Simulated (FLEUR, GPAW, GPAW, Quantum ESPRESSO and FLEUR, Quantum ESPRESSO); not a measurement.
# Cross-check of the magnetic orders of Fe2O3 (Hematite)

Wanted: the spread between GPAW, Quantum ESPRESSO and FLEUR for the moments and order energies of Fe2O3 (Hematite).

Method: PBE with U = 4.5 eV on Fe, collinear spins, no spin–orbit coupling, Fermi–Dirac smearing of 0.1 eV, in GPAW, Quantum ESPRESSO and FLEUR.

## Step 1: Set-up

It takes space group R-3c (No. 167, trigonal). The conventional cell has a = 5.038 Å, b = 5.038 Å, c = 13.772 Å, α = 90.00°, β = 90.00°, γ = 120.00°. Nearest to Fe lie 6 O at 1.95 to 2.12 Å. O has 4 Fe at 1.95 to 2.12 Å nearest. Farther neighbours and most contacts between anions are not listed.

## Step 2: GPAW (plane waves, PAW)

Plane waves with the program's own PAW setups, which fix its choice of frozen core and projectors.

Contents of order1.py:

```python
import json
import numpy as np
from ase import Atoms
from ase.parallel import paropen, parprint
from gpaw import GPAW

atoms = Atoms(['Fe', 'Fe', 'Fe', 'Fe', 'O', 'O', 'O', 'O', 'O', 'O'],
    cell=[[2.519, 1.45434533, 4.59066667],
         [-2.519, 1.45434533, 4.59066667],
         [0.0, -2.90869066, 4.59066667]],
    scaled_positions=[[0.3553, 0.3553, 0.3553],
         [0.1447, 0.1447, 0.1447],
         [0.6447, 0.6447, 0.6447],
         [0.8553, 0.8553, 0.8553],
         [0.5559, 0.9441, 0.25],
         [0.25, 0.5559, 0.9441],
         [0.9441, 0.25, 0.5559],
         [0.4441, 0.0559, 0.75],
         [0.75, 0.4441, 0.0559],
         [0.0559, 0.75, 0.4441]],
    pbc=True,
    magmoms=[4.0, 4.0, 4.0, 4.0, 0.0, 0.0, 0.0, 0.0, 0.0, 0.0])
atoms.calc = GPAW(mode={'name': 'pw', 'ecut': 700},
    xc='PBE',
    kpts={'size': (6, 6, 6), 'gamma': True},
    occupations={'name': 'fermi-dirac', 'width': 0.1},
    convergence={'density': 1e-05, 'energy': 1e-05},
    maxiter=200,
    setups={'Fe': ':d,4.5'},
    txt='order1.txt')
e = atoms.get_potential_energy(force_consistent=True)
res = {'free_energy': e, 'energy_sigma0': atoms.get_potential_energy(), 'fermi_energy': atoms.calc.get_fermi_level()}
res['moments'] = atoms.get_magnetic_moments().tolist()
res['total'] = atoms.get_magnetic_moment()
parprint('site moments (muB):', np.round(res['moments'], 3))
parprint(f"total moment: {res['total']:.3f} muB")
parprint(f'free energy: {e:.6f} eV')
atoms.calc.write('order1.gpw')
with paropen('results.json', 'w') as f:
    json.dump(res, f)
```

The run is started by

```
$ OMP_NUM_THREADS=1 mpirun -n 4 gpaw python order1.py > order1.log
```

Numbers of over 12 decimals in the logs are rounded to 6 here.

Output:

```text
site moments (muB): [4.276 4.276 4.276 4.276 0.268 0.268 0.268 0.268 0.268 0.268]
total moment: 20.000 muB
free energy: -74.705088 eV

--- order1.txt ---
Input parameters:
  mode=PW(ecut=700),
  convergence={'density': 1e-05, 'energy': 1e-05},
  kpts=MonkhorstPack(size=(6, 6, 6), gamma=True),
  maxiter=200,
  occupations=Occupations(name='fermi-dirac', width=0.1),
  setups={'Fe': ':d,4.5'},
  xc=XC(name='PBE')

Diagonalizing LCAO Hamiltonian
Converting LCAO to pw mode

            Fe

          O Fe
                O
         O
               O
        O
            FeO

            Fe

Atoms  # Å, Bohr magnetons
|   | symbol |         x |         y |         z |    initial magnetic moments |
|---|--------|-----------|-----------|-----------|-----------------------------|
| 0 |     Fe |  0.000000 |  0.000000 |  4.893192 | ( 0.0000,  0.0000,  4.0000) |
| 1 |     Fe |  0.000000 |  0.000000 |  1.992808 | ( 0.0000,  0.0000,  4.0000) |
| 2 |     Fe | -0.000000 | -0.000000 |  8.878808 | ( 0.0000,  0.0000,  4.0000) |
| 3 |     Fe | -0.000000 | -0.000000 | 11.779192 | ( 0.0000,  0.0000,  4.0000) |
| 4 |      O | -0.977876 |  1.454345 |  8.033667 | ( 0.0000,  0.0000,  0.0000) |
| 5 |      O | -0.770562 | -1.574038 |  8.033667 | ( 0.0000,  0.0000,  0.0000) |
| 6 |      O |  1.748438 |  0.119693 |  8.033667 | ( 0.0000,  0.0000,  0.0000) |
| 7 |      O |  0.977876 | -1.454345 |  5.738333 | ( 0.0000,  0.0000,  0.0000) |
| 8 |      O |  0.770562 |  1.574038 |  5.738333 | ( 0.0000,  0.0000,  0.0000) |
| 9 |      O | -1.748438 | -0.119693 |  5.738333 | ( 0.0000,  0.0000,  0.0000) |

Number of symmetries: 2

BZ-sampling:
[...]
Free energy:     -74.705088
  Extrapolated:    -74.704913

dipole moment: (0.000000, -0.000000, -0.000262)  # |e|*Ang

Total magnetic moment: (0.000000, 0.000000, 19.999596)

Local magnetic moments
|        x |        y |        z |
|----------|----------|----------|
| 0.000000 | 0.000000 | 4.276306 |  # Fe   0
| 0.000000 | 0.000000 | 4.276303 |  # Fe   1
| 0.000000 | 0.000000 | 4.276306 |  # Fe   2
| 0.000000 | 0.000000 | 4.276303 |  # Fe   3
| 0.000000 | 0.000000 | 0.267927 |  # O    4
| 0.000000 | 0.000000 | 0.268012 |  # O    5
| 0.000000 | 0.000000 | 0.268012 |  # O    6
| 0.000000 | 0.000000 | 0.267927 |  # O    7
| 0.000000 | 0.000000 | 0.268012 |  # O    8
| 0.000000 | 0.000000 | 0.268012 |  # O    9

Fermi level: 7.265
Eigenvalues  # (at kpt = [0.000, 0.000, 0.000])
| band index |      eig [eV] | occ [0-1] |      eig [eV] | occ [0-1] |
|------------|---------------|-----------|---------------|-----------|
|          0 |       -12.638 |     1.000 |       -12.016 |     1.000 |
|        ... |               |           |               |           |
|         26 |         1.384 |     1.000 |         8.396 |     0.000 |
|         27 |         1.501 |     1.000 |         8.731 |     0.000 |
|         28 |         1.974 |     1.000 |         8.736 |     0.000 |
|         29 |         1.974 |     1.000 |         8.890 |     0.000 |
[...]
|         39 |         5.625 |     1.000 |         9.898 |     0.000 |
|         40 |         6.015 |     1.000 |        10.623 |     0.000 |
|         41 |         6.015 |     1.000 |        10.624 |     0.000 |
|        ... |               |           |               |           |
|         54 |        19.328 |     0.000 |        20.645 |     0.000 |

Gap: 1.435 eV
Transition (v -> c):
  (s=0, k=0, n=43, [0.00, 0.00, 0.00]) -> (s=1, k=58, n=24, [0.33, -0.33, 0.00])
Direct/indirect transitions are different
Direct gap: 1.684 eV
Transition at: (s=0->1, k=58, n=43, [0.33, -0.33, 0.00])

[key lines of the parts left out:]
Converged in 12 steps
```

Spin moment in the augmentation sphere by atom:

```csv
atom,spin moment in the augmentation sphere (μB)
Fe1,4.28
Fe2,4.28
Fe3,4.28
Fe4,4.28
O5,0.27
O6,0.27
O7,0.27
O8,0.27
O9,0.27
O10,0.27
```

The run ends ferromagnetic, with a net moment of 20.0 μB a cell.

## Step 3: Quantum ESPRESSO: the parallel start

Plane waves with published pseudopotentials, named in the input.

Contents of pw.in:

```
&CONTROL
  calculation = 'scf'
  prefix = 'pwscf'
  outdir = './tmp'
  pseudo_dir = './pseudo'
  disk_io = 'nowf'
  tprnfor = .true.
  tstress = .true.
/
&SYSTEM
  ibrav = 0
  celldm(1) = 8
  nat = 10
  ntyp = 2
  ecutwfc = 40
  ecutrho = 280
  nbnd = 72
  occupations = 'smearing'
  smearing = 'fd'
  degauss = 0.00734986
  nspin = 2
  starting_magnetization(1) = 0.25
  starting_magnetization(2) = 0
/
&ELECTRONS
  conv_thr = 2d-08
  electron_maxstep = 150
  mixing_beta = 0.3
/
ATOMIC_SPECIES
Fe     55.8450 fe_pbe_v1.5.uspp.F.UPF
O      15.9990 o_pbe_v1.2.uspp.F.UPF
CELL_PARAMETERS alat
   0.5950275134915    0.3435392950923    1.0843878411890
  -0.5950275134915    0.3435392950923    1.0843878411890
   0.0000000000000   -0.6870785901845    1.0843878411890
ATOMIC_POSITIONS crystal
Fe      0.3553000000    0.3553000000    0.3553000000
Fe      0.1447000000    0.1447000000    0.1447000000
Fe      0.6447000000    0.6447000000    0.6447000000
Fe      0.8553000000    0.8553000000    0.8553000000
O       0.5559000000    0.9441000000    0.2500000000
O       0.2500000000    0.5559000000    0.9441000000
O       0.9441000000    0.2500000000    0.5559000000
O       0.4441000000    0.0559000000    0.7500000000
O       0.7500000000    0.4441000000    0.0559000000
O       0.0559000000    0.7500000000    0.4441000000
K_POINTS automatic
6 6 6 0 0 0
HUBBARD {ortho-atomic}
U Fe-3d 4.5000
```

The run is started by

```
$ OMP_NUM_THREADS=1 mpirun -n 4 pw.x -nk 4 -in pw.in > pw.out
```

Output:

```text
Program PWSCF v.7.5 starts
     [... lines left out ...]
     number of atoms/cell      =           10
     [... lines left out ...]
     number of electrons       =       100.00
     number of Kohn-Sham states=           72
     kinetic-energy cutoff     =      40.0000  Ry
     charge density cutoff     =     280.0000  Ry
     scf convergence threshold =      2.0E-08
     [... lines left out ...]
     12 Sym. Ops., with inversion, found ( 6 have fractional translation)
     [... lines left out ...]
     number of k points=    32  Fermi-Dirac smearing, width (Ry)=  0.0073
     [... lines left out ...]
     iteration # 11     ecut=    40.00 Ry     beta= 0.30
     [... lines left out ...]
     Magnetic moment per site  (integrated on atomic sphere of radius R)
     atom   1 (R=0.190)  charge= 12.8531  magn=  3.9689
     atom   2 (R=0.190)  charge= 12.8531  magn=  3.9689
     atom   3 (R=0.190)  charge= 12.8531  magn=  3.9689
     atom   4 (R=0.190)  charge= 12.8531  magn=  3.9689
     atom   5 (R=0.190)  charge=  5.4203  magn=  0.3773
     atom   6 (R=0.190)  charge=  5.4203  magn=  0.3773
     atom   7 (R=0.190)  charge=  5.4203  magn=  0.3773
     atom   8 (R=0.190)  charge=  5.4203  magn=  0.3773
     atom   9 (R=0.190)  charge=  5.4203  magn=  0.3773
     atom  10 (R=0.190)  charge=  5.4203  magn=  0.3773
     [... lines left out ...]
     Tr[ns(  1)] (up, down, total) =   4.98395  0.67990  5.66386
     [... lines left out ...]
     Tr[ns(  2)] (up, down, total) =   4.98395  0.67990  5.66386
     [... lines left out ...]
     Tr[ns(  3)] (up, down, total) =   4.98395  0.67990  5.66386
     [... lines left out ...]
     Tr[ns(  4)] (up, down, total) =   4.98395  0.67990  5.66386
     [... lines left out ...]
     the Fermi energy is    11.6666 ev
!    total energy              =   -1194.66532886 Ry
     estimated scf accuracy    <       0.00000001 Ry
     smearing contrib. (-TS)   =      -0.00007412 Ry
     [... lines left out ...]
     total magnetization       =    20.00 Bohr mag/cell
     absolute magnetization    =    20.00 Bohr mag/cell
     convergence has been achieved in  11 iterations
     [... lines left out ...]
     Total force =     0.028412     Total SCF correction =     0.000136
     [... lines left out ...]
          total   stress  (Ry/bohr**3)                   (kbar)     P=      146.78
     [... lines left out ...]
   JOB DONE.
```

It took 2.6 min on 4 MPI ranks of Arm Neoverse V1, shared host; peak memory 0.81 GiB.

Spin moment in the atom's sphere by atom:

```csv
atom,spin moment in the atom's sphere (μB)
Fe1,3.97
Fe2,3.97
Fe3,3.97
Fe4,3.97
O5,0.38
O6,0.38
O7,0.38
O8,0.38
O9,0.38
O10,0.38
```

The run ends ferromagnetic, with a net moment of 20.0 μB a cell, as in GPAW.

[end of part 1 of 2]

[Logs and program files are shortened in this print: banners, set-up blocks, solver, clock and traceback lines can be left out without a mark of their own.]

[Logs are printed without paths, hosts, clocks, repeated set-up lines and the standing remarks that a program may print on its own settings, such as how far it seeks lower states.]

[Hosts, paths, dates, database ids (printed as entryN), source tags and the programs' standing remarks are cut or masked in the printed files.]

[Where a cell is said to come from a database of computed structures, the database is the Materials Project.]
